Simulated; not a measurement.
# Converging the field response of a KMgF3 (001), MgF2 faces film

Which settings does the induced dipole of a KMgF3 (001), MgF2 faces film need, and which can be cut?

Main program and level: unnamed code; plane-wave DFT, PBE, built-in PAW, in the first sound run; inputs show where later runs differ.

Most raw output is cut from this account.

### Step 1. The starting structure

The cell holds 13 atoms: 3 Mg, 8 F and 2 K. Cell: a = 3.990 Å, b = 3.990 Å, c = 25.980 Å, α = 90.0°, β = 90.0°, γ = 90.0°. It derives from KMgF3 (perovskite KMgF3). Vacuum lies along c.

Structure file:

```cif
data_structure
_symmetry_space_group_name_H-M 'P 1'
_symmetry_Int_Tables_number 1
_cell_length_a 3.9900
_cell_length_b 3.9900
_cell_length_c 25.9800
_cell_angle_alpha 90.000
_cell_angle_beta 90.000
_cell_angle_gamma 90.000
_cell_volume 413.60
loop_
_atom_site_label
_atom_site_type_symbol
_atom_site_fract_x
_atom_site_fract_y
_atom_site_fract_z
_atom_site_occupancy
Mg1 Mg 0.50000 0.50000 0.34642 1
F2 F 0.00000 0.50000 0.34642 1
F3 F 0.50000 0.00000 0.34642 1
K4 K 0.00000 0.00000 0.42321 1
F5 F 0.50000 0.50000 0.42321 1
Mg6 Mg 0.50000 0.50000 0.50000 1
F7 F 0.00000 0.50000 0.50000 1
F8 F 0.50000 0.00000 0.50000 1
K9 K 0.00000 0.00000 0.57679 1
F10 F 0.50000 0.50000 0.57679 1
Mg11 Mg 0.50000 0.50000 0.65358 1
F12 F 0.00000 0.50000 0.65358 1
F13 F 0.50000 0.00000 0.65358 1
```

### Step 2. Single point, setting first choice

The first choice: the default cutoff of 420 eV, a 8×8×1 mesh, 18 Å of vacuum, 0.1 V/Å and a tight threshold. Each later run changes one input against this one; other functionals and files bring their own cutoffs.

The input, input.yaml:

```yaml
crystal:
  lattice:
    - [3.99, 0.0, 0.0]
    - [0.0, 3.99, 0.0]
    - [0.0, 0.0, 25.98]
  atoms:
    - { symbol: Mg, position: [0.5, 0.5, 0.3464203233] }
    - { symbol: F, position: [0.0, 0.5, 0.3464203233] }
    - { symbol: F, position: [0.5, 0.0, 0.3464203233] }
    - { symbol: K, position: [0.0, 0.0, 0.4232101617] }
    - { symbol: F, position: [0.5, 0.5, 0.4232101617] }
    - { symbol: Mg, position: [0.5, 0.5, 0.5] }
    - { symbol: F, position: [0.0, 0.5, 0.5] }
    - { symbol: F, position: [0.5, 0.0, 0.5] }
    - { symbol: K, position: [0.0, 0.0, 0.5767898383] }
    - { symbol: F, position: [0.5, 0.5, 0.5767898383] }
    - { symbol: Mg, position: [0.5, 0.5, 0.6535796767] }
    - { symbol: F, position: [0.0, 0.5, 0.6535796767] }
    - { symbol: F, position: [0.5, 0.0, 0.6535796767] }
kpoints:
  mp_grid: { grid: [8, 8, 1] }
hamiltonian:
  xc: pbe
scf:
  occupations: { method: fixed }
  convergence: { dr2_threshold: 1.0e-10 }
efield:
  axis: 3
  dipole_correction: true
  ramp_position: 0.97
  ramp_width: 0.06
  amplitude: 0.1
output:
  write_potential: true
  write_density: true
  volumetric_format: npy
```

Started as:

```
$ dft run input.yaml --threads 4 --pin off --max-ram 6144MiB --backend cpu --events-out ev --progress --plain --runs-dir out
```

Wall time 12 s (4 threads of Intel Xeon Platinum 8259CL at 2.50GHz (Skylake/Cascade Lake), shared host); peak memory 1.1 GiB.

This step gave:

```yaml
gap_on_the_k_mesh: 5.094 eV
dipole_along_the_normal: 0.04974 e·Å
equivalent_conductor_thickness_p_eps_0ae: 5.653 Å
```

Running mean over 3.99 Å of the planar mean, with the applied field; the ramp of the sawtooth is left out. The electron's electrostatic potential energy less the highest filled level by z:

| z (Å) | electron's electrostatic potential energy less the highest filled level (eV) |
| --- | --- |
| 3.5 | 5.89 |
| 4.0 | 5.94 |
| 4.5 | 5.99 |
| 5.0 | 6.03 |
| 5.5 | 6.07 |
| 6.0 | 6.07 |
| 6.5 | 5.81 |
| 7.0 | 4.44 |
| 7.5 | 3.04 |
| 8.0 | 2.67 |
| 8.5 | 2.29 |
| 9.0 | 1.20 |
| 9.5 | 0.117 |
| 10.0 | -0.225 |
| 10.5 | -0.287 |
| 11.0 | -0.295 |
| 11.5 | -0.283 |
| 12.0 | -0.263 |
| 12.5 | -0.240 |
| 13.0 | -0.216 |
| 13.5 | -0.192 |
| 14.0 | -0.167 |
| 14.5 | -0.139 |
| 15.0 | -0.104 |
| 15.5 | -0.0473 |
| 16.0 | 0.0641 |
| 16.5 | 0.482 |
| 17.0 | 1.64 |
| 17.5 | 2.76 |
| 18.0 | 3.19 |
| 18.5 | 3.66 |
| 19.0 | 5.17 |
| 19.5 | 6.58 |
| 20.0 | 6.91 |
| 20.5 | 7.01 |
| 21.0 | 7.07 |
| 21.5 | 7.12 |
| 22.0 | 7.17 |
| 22.5 | 7.22 |

The dipole corresponds to a conductor 5.653 Å thick.

### Step 3. Run, box 26 Å

input.yaml: that of step 2 with these lines changed.

```diff
@@ -32,2 +32,4 @@
   amplitude: 0.1
+basis:
+  ecutwfc: "250 eV"
 output:
```

It took 5.5 s on 4 threads; peak memory 0.68 GiB.

The dipole corresponds to a conductor 5.622 Å thick, -0.55 % from the first choice, at 0.46 times its CPU time.

### Step 4. Run, box 26 Å (run 2)

input.yaml: that of step 3 with these lines changed.

```diff
@@ -33,3 +33,3 @@
 basis:
-  ecutwfc: "250 eV"
+  ecutwfc: "330 eV"
 output:
```

Wall time 8.2 s (4 threads); peak memory 0.85 GiB.

The dipole corresponds to a conductor 5.646 Å thick, -0.12 % from the first choice, at 0.68 times its CPU time.

### Step 5. Single point, box 26 Å

input.yaml: that of step 4 with these lines changed.

```diff
@@ -33,3 +33,3 @@
 basis:
-  ecutwfc: "330 eV"
+  ecutwfc: "600 eV"
 output:
```

Run time: 19 s. Hardware: 4 threads; peak memory 1.6 GiB.

The dipole corresponds to a conductor 5.655 Å thick, +0.03 % from the first choice, at 1.6 times its CPU time.

### Step 6. Run, box 26 Å (run 3)

input.yaml: that of step 5 with these lines changed.

```diff
@@ -20,3 +20,3 @@
 kpoints:
-  mp_grid: { grid: [8, 8, 1] }
+  mp_grid: { grid: [1, 1, 1] }
 hamiltonian:
@@ -32,4 +32,2 @@
   amplitude: 0.1
-basis:
-  ecutwfc: "600 eV"
 output:
```

Run time: 1.3 s. Hardware: 4 threads; peak memory 0.45 GiB; 3.8 s of CPU time.

The dipole corresponds to a conductor 6.092 Å thick, +7.75 % from the first choice, at 0.083 times its CPU time.

### Step 7. Run, box 26 Å (run 4)

input.yaml: that of step 6 with these lines changed.

```diff
@@ -20,3 +20,3 @@
 kpoints:
-  mp_grid: { grid: [1, 1, 1] }
+  mp_grid: { grid: [2, 2, 1] }
 hamiltonian:
```

Run time: 2.1 s. Hardware: 4 threads; peak memory 0.69 GiB.

The dipole corresponds to a conductor 5.660 Å thick, +0.11 % from the first choice, at 0.16 times its CPU time.

### Step 8. Run, box 26 Å (run 5)

input.yaml: that of step 7 with these lines changed.

```diff
@@ -20,3 +20,3 @@
 kpoints:
-  mp_grid: { grid: [2, 2, 1] }
+  mp_grid: { grid: [4, 4, 1] }
 hamiltonian:
```

Run time: 4.9 s. Hardware: 4 threads; peak memory 0.83 GiB.

The dipole corresponds to a conductor 5.653 Å thick, -0.00 % from the first choice, at 0.39 times its CPU time.

### Step 9. Single point, box 26 Å (run 2)

input.yaml: that of step 8 with these lines changed.

```diff
@@ -20,3 +20,3 @@
 kpoints:
-  mp_grid: { grid: [4, 4, 1] }
+  mp_grid: { grid: [16, 16, 1] }
 hamiltonian:
```

Wall time 37 s (4 threads); peak memory 1.6 GiB.

The dipole corresponds to a conductor 5.653 Å thick, +0.00 % from the first choice, at 3.2 times its CPU time.

### Step 10. Run, box 18 Å

The cell differs from the one that the last finished run ended in (c 25.980 → 17.980 Å).

input.yaml, the sections that differ from step 9:

```yaml
crystal:
  lattice:
    - [3.99, 0.0, 0.0]
    - [0.0, 3.99, 0.0]
    - [0.0, 0.0, 17.98]
  atoms:
    - { symbol: Mg, position: [0.5, 0.5, 0.2780867631] }
    - { symbol: F, position: [0.0, 0.5, 0.2780867631] }
    - { symbol: F, position: [0.5, 0.0, 0.2780867631] }
    - { symbol: K, position: [0.0, 0.0, 0.3890433815] }
    - { symbol: F, position: [0.5, 0.5, 0.3890433815] }
    - { symbol: Mg, position: [0.5, 0.5, 0.5] }
    - { symbol: F, position: [0.0, 0.5, 0.5] }
    - { symbol: F, position: [0.5, 0.0, 0.5] }
    - { symbol: K, position: [0.0, 0.0, 0.6109566185] }
    - { symbol: F, position: [0.5, 0.5, 0.6109566185] }
    - { symbol: Mg, position: [0.5, 0.5, 0.7219132369] }
    - { symbol: F, position: [0.0, 0.5, 0.7219132369] }
    - { symbol: F, position: [0.5, 0.0, 0.7219132369] }
kpoints:
  mp_grid: { grid: [8, 8, 1] }
# hamiltonian, scf, efield, output: as in step 9
```

The job ended after 8.5 s (4 threads; peak memory 0.84 GiB; 32 s of CPU time).

The dipole corresponds to a conductor 5.653 Å thick, -0.00 % from the first choice, at 0.71 times its CPU time.

### Step 11. Run, box 22 Å

The cell differs from the one that the last finished run ended in (c 17.980 → 21.980 Å).

input.yaml, the sections that differ from step 10:

```yaml
crystal:
  lattice:
    - [3.99, 0.0, 0.0]
    - [0.0, 3.99, 0.0]
    - [0.0, 0.0, 21.98]
  atoms:
    - { symbol: Mg, position: [0.5, 0.5, 0.3184713376] }
    - { symbol: F, position: [0.0, 0.5, 0.3184713376] }
    - { symbol: F, position: [0.5, 0.0, 0.3184713376] }
    - { symbol: K, position: [0.0, 0.0, 0.4092356688] }
    - { symbol: F, position: [0.5, 0.5, 0.4092356688] }
    - { symbol: Mg, position: [0.5, 0.5, 0.5] }
    - { symbol: F, position: [0.0, 0.5, 0.5] }
    - { symbol: F, position: [0.5, 0.0, 0.5] }
    - { symbol: K, position: [0.0, 0.0, 0.5907643312] }
    - { symbol: F, position: [0.5, 0.5, 0.5907643312] }
    - { symbol: Mg, position: [0.5, 0.5, 0.6815286624] }
    - { symbol: F, position: [0.0, 0.5, 0.6815286624] }
    - { symbol: F, position: [0.5, 0.0, 0.6815286624] }
# kpoints, hamiltonian, scf, efield, output: as in step 10
```

It took 10 s on 4 threads; peak memory 0.95 GiB; 40 s of CPU time.

The dipole corresponds to a conductor 5.654 Å thick, +0.02 % from the first choice, at 0.86 times its CPU time.

### Step 12. Single point, box 34 Å

The cell differs from the one that the last finished run ended in (c 21.980 → 33.980 Å).

input.yaml, the sections that differ from step 11:

```yaml
crystal:
  lattice:
    - [3.99, 0.0, 0.0]
    - [0.0, 3.99, 0.0]
    - [0.0, 0.0, 33.98]
  atoms:
    - { symbol: Mg, position: [0.5, 0.5, 0.3825779871] }
    - { symbol: F, position: [0.0, 0.5, 0.3825779871] }
    - { symbol: F, position: [0.5, 0.0, 0.3825779871] }
    - { symbol: K, position: [0.0, 0.0, 0.4412889935] }
    - { symbol: F, position: [0.5, 0.5, 0.4412889935] }
    - { symbol: Mg, position: [0.5, 0.5, 0.5] }
    - { symbol: F, position: [0.0, 0.5, 0.5] }
    - { symbol: F, position: [0.5, 0.0, 0.5] }
    - { symbol: K, position: [0.0, 0.0, 0.5587110065] }
    - { symbol: F, position: [0.5, 0.5, 0.5587110065] }
    - { symbol: Mg, position: [0.5, 0.5, 0.6174220129] }
    - { symbol: F, position: [0.0, 0.5, 0.6174220129] }
    - { symbol: F, position: [0.5, 0.0, 0.6174220129] }
# kpoints, hamiltonian, scf, efield, output: as in step 11
```

It took 16 s on 4 threads; peak memory 1.3 GiB.

The dipole corresponds to a conductor 5.653 Å thick, -0.01 % from the first choice, at 1.4 times its CPU time.

### Step 13. Run, box 26 Å (run 6)

The input, input.yaml:

```yaml
crystal:
  lattice:
    - [3.99, 0.0, 0.0]
    - [0.0, 3.99, 0.0]
    - [0.0, 0.0, 25.98]
  atoms:
    - { symbol: Mg, position: [0.5, 0.5, 0.3464203233] }
    - { symbol: F, position: [0.0, 0.5, 0.3464203233] }
    - { symbol: F, position: [0.5, 0.0, 0.3464203233] }
    - { symbol: K, position: [0.0, 0.0, 0.4232101617] }
    - { symbol: F, position: [0.5, 0.5, 0.4232101617] }
    - { symbol: Mg, position: [0.5, 0.5, 0.5] }
    - { symbol: F, position: [0.0, 0.5, 0.5] }
    - { symbol: F, position: [0.5, 0.0, 0.5] }
    - { symbol: K, position: [0.0, 0.0, 0.5767898383] }
    - { symbol: F, position: [0.5, 0.5, 0.5767898383] }
    - { symbol: Mg, position: [0.5, 0.5, 0.6535796767] }
    - { symbol: F, position: [0.0, 0.5, 0.6535796767] }
    - { symbol: F, position: [0.5, 0.0, 0.6535796767] }
kpoints:
  mp_grid: { grid: [8, 8, 1] }
hamiltonian:
  xc: pbe
scf:
  occupations: { method: fixed }
  convergence: { dr2_threshold: 1.0e-10 }
efield:
  axis: 3
  dipole_correction: true
  ramp_position: 0.97
  ramp_width: 0.06
  amplitude: 0.005
output:
  write_potential: true
  write_density: true
  volumetric_format: npy
```

Wall time 12 s (4 threads); peak memory 1.1 GiB; 46 s of CPU time.

The dipole corresponds to a conductor 5.653 Å thick, -0.00 % from the first choice, at 1.0 times its CPU time.

### Step 14. Run, box 26 Å (run 7)

input.yaml: that of step 13 with these lines changed.

```diff
@@ -31,3 +31,3 @@
   ramp_width: 0.06
-  amplitude: 0.005
+  amplitude: 0.03
 output:
```

Wall time 12 s (4 threads); peak memory 1.1 GiB.

The dipole corresponds to a conductor 5.653 Å thick, -0.00 % from the first choice, at 1.0 times its CPU time.

### Step 15. Run, box 26 Å (run 8)

input.yaml: that of step 14 with these lines changed.

```diff
@@ -31,3 +31,3 @@
   ramp_width: 0.06
-  amplitude: 0.03
+  amplitude: 0.3
 output:
```

Wall time 12 s (4 threads); peak memory 1.1 GiB; 46 s of CPU time.

The dipole corresponds to a conductor 5.655 Å thick, +0.04 % from the first choice, at 1.0 times its CPU time.

### Step 16. Single point, box 26 Å (run 3)

input.yaml: that of step 15 with these lines changed.

```diff
@@ -25,3 +25,3 @@
   occupations: { method: fixed }
-  convergence: { dr2_threshold: 1.0e-10 }
+  convergence: { dr2_threshold: 0.0001 }
 efield:
@@ -31,3 +31,3 @@
   ramp_width: 0.06
-  amplitude: 0.3
+  amplitude: 0.1
 output:
```

Run time: 11 s. Hardware: 4 threads; peak memory 1 GiB.

The dipole corresponds to a conductor 5.662 Å thick, +0.15 % from the first choice, at 0.93 times its CPU time.

### Step 17. Run, box 26 Å (run 9)

input.yaml: that of step 16 with these lines changed.

```diff
@@ -25,3 +25,3 @@
   occupations: { method: fixed }
-  convergence: { dr2_threshold: 0.0001 }
+  convergence: { dr2_threshold: 1.0e-06 }
 efield:
```

It took 11 s on 4 threads; peak memory 1.1 GiB.

The dipole corresponds to a conductor 5.651 Å thick, -0.04 % from the first choice, at 0.92 times its CPU time.

### Step 18. Run, box 26 Å (run 10)

input.yaml: that of step 17 with these lines changed.

```diff
@@ -25,3 +25,3 @@
   occupations: { method: fixed }
-  convergence: { dr2_threshold: 1.0e-06 }
+  convergence: { dr2_threshold: 1.0e-08 }
 efield:
```

Wall time 11 s (4 threads); peak memory 1.1 GiB.

The dipole corresponds to a conductor 5.653 Å thick, +0.00 % from the first choice, at 0.94 times its CPU time.

### Step 19. Run, box 26 Å (run 11)

This step: plane-wave DFT, LDA, built-in PAW.

input.yaml: that of step 18 with these lines changed.

```diff
@@ -22,6 +22,6 @@
 hamiltonian:
-  xc: pbe
+  xc: lda
 scf:
   occupations: { method: fixed }
-  convergence: { dr2_threshold: 1.0e-08 }
+  convergence: { dr2_threshold: 1.0e-10 }
 efield:
```

Wall time 12 s (4 threads); peak memory 1.1 GiB.

The dipole corresponds to a conductor 5.722 Å thick, +1.21 % from the first choice, at 1.0 times its CPU time.

### Step 20. Run, box 26 Å (run 12)

This step: plane-wave DFT, r2SCAN, built-in PAW.

input.yaml: that of step 19 with these lines changed.

```diff
@@ -22,3 +22,3 @@
 hamiltonian:
-  xc: lda
+  xc: r2scan
 scf:
```

Elapsed: 28 s, on 4 threads; peak memory 1.8 GiB; 1.8 min of CPU time.

The dipole corresponds to a conductor 5.450 Å thick, -3.60 % from the first choice, at 2.3 times its CPU time.

### Step 21. Single point, box 26 Å (run 4)

This step: plane-wave DFT, PBE, norm-conserving.

input.yaml: that of step 20 with these lines changed.

```diff
@@ -22,3 +22,4 @@
 hamiltonian:
-  xc: r2scan
+  xc: pbe
+  pseudopotentials: { kind: nc }
 scf:
```

Wall time 65 s (4 threads); peak memory 4.1 GiB; 4.2 min of CPU time.

The dipole corresponds to a conductor 5.655 Å thick, +0.02 % from the first choice, at 5.5 times its CPU time.

### Step 22. Single point, box 26 Å (run 5)

This step: plane-wave DFT, PBE, JTH PAW.

input.yaml: that of step 21 with these lines changed.

```diff
@@ -23,3 +23,3 @@
   xc: pbe
-  pseudopotentials: { kind: nc }
+  pseudopotentials: { kind: paw, source: jth }
 scf:
```

Elapsed: 78 s, on 4 threads; peak memory 4.7 GiB.

The dipole corresponds to a conductor 5.629 Å thick, -0.42 % from the first choice, at 6.7 times its CPU time.

### Step 23. The series together

Times are for 4 threads of Intel Xeon Platinum 8259CL at 2.50GHz (Skylake/Cascade Lake), shared host. The series side by side:

```csv
no.,setting,equivalent conductor thickness p/(ε₀AE) (Å),time,memory (GiB)
1,first choice,5.653,12 s,1.1
2,cutoff 250 eV,5.622,5.5 s,0.68
3,cutoff 330 eV,5.646,8.2 s,0.85
4,cutoff 600 eV,5.655,19 s,1.6
5,mesh 1x1,6.092,1.3 s,0.45
6,mesh 2x2,5.660,2.1 s,0.69
7,mesh 4x4,5.653,4.9 s,0.83
8,mesh 16x16,5.653,37 s,1.6
9,vacuum 10 Å,5.653,8.5 s,0.84
10,vacuum 14 Å,5.654,10 s,0.95
11,vacuum 26 Å,5.653,16 s,1.3
12,field 0.005 V/Å,5.653,12 s,1.1
13,field 0.03 V/Å,5.653,12 s,1.1
14,field 0.3 V/Å,5.655,12 s,1.1
15,SCF threshold 1e-04 eV,5.662,11 s,1.0
16,SCF threshold 1e-06 eV,5.651,11 s,1.1
17,SCF threshold 1e-08 eV,5.653,11 s,1.1
18,"LDA, built-in PAW (420 eV)",5.722,12 s,1.1
19,"r2SCAN, built-in PAW (500 eV)",5.450,28 s,1.8
20,"PBE, norm-conserving (1320 eV)",5.655,65 s,4.1
21,"PBE, JTH PAW (1500 eV)",5.629,78 s,4.7
```

### Step 24. Summary of results

```
equivalent conductor thickness, first choice                : 5.653 Å
equivalent conductor thickness, cutoff 600 eV               : 5.655 Å
equivalent conductor thickness, mesh 1x1                    : 6.092 Å
equivalent conductor thickness, vacuum 26 Å                 : 5.653 Å
equivalent conductor thickness, LDA, built-in PAW (420 eV)    : 5.722 Å
equivalent conductor thickness, r2SCAN, built-in PAW (500 eV) : 5.450 Å
```

The first choice gives 5.65 Å. Numerical settings off by more than 1 % against it: mesh 1x1 (+7.8 %). The cheapest single change that stays within 0.5 % is mesh 2x2, at 16 % of the CPU time. Functionals and files move it by +1.2 % (LDA, built-in PAW (420 eV)), -3.6 % (r2SCAN, built-in PAW (500 eV)), under 0.1 % (PBE, norm-conserving (1320 eV)) and -0.4 % (PBE, JTH PAW (1500 eV)). The film is symmetric and its atoms are held, so the dipole is the electronic response to the field alone. Times of a few seconds on a shared host rank the settings only roughly. In 2 runs of the series (cutoff 250 eV and vacuum 10 Å) the program warns that electrons reach the sawtooth's ramp, which makes dipole and work function less sure.

[Logs are printed without paths, hosts, clocks, repeated set-up lines and the standing remarks that a program may print on its own settings, such as how far it seeks lower states.]

[Hosts, paths, dates, database ids (printed as entryN), source tags and the programs' standing remarks are cut or masked in the printed files.]

[Maps of the electrostatic potential energy from the program leave out the sawtooth potential of an applied field or a dipole correction, so their vacuum need not be flat; planar profiles and work functions include it.]
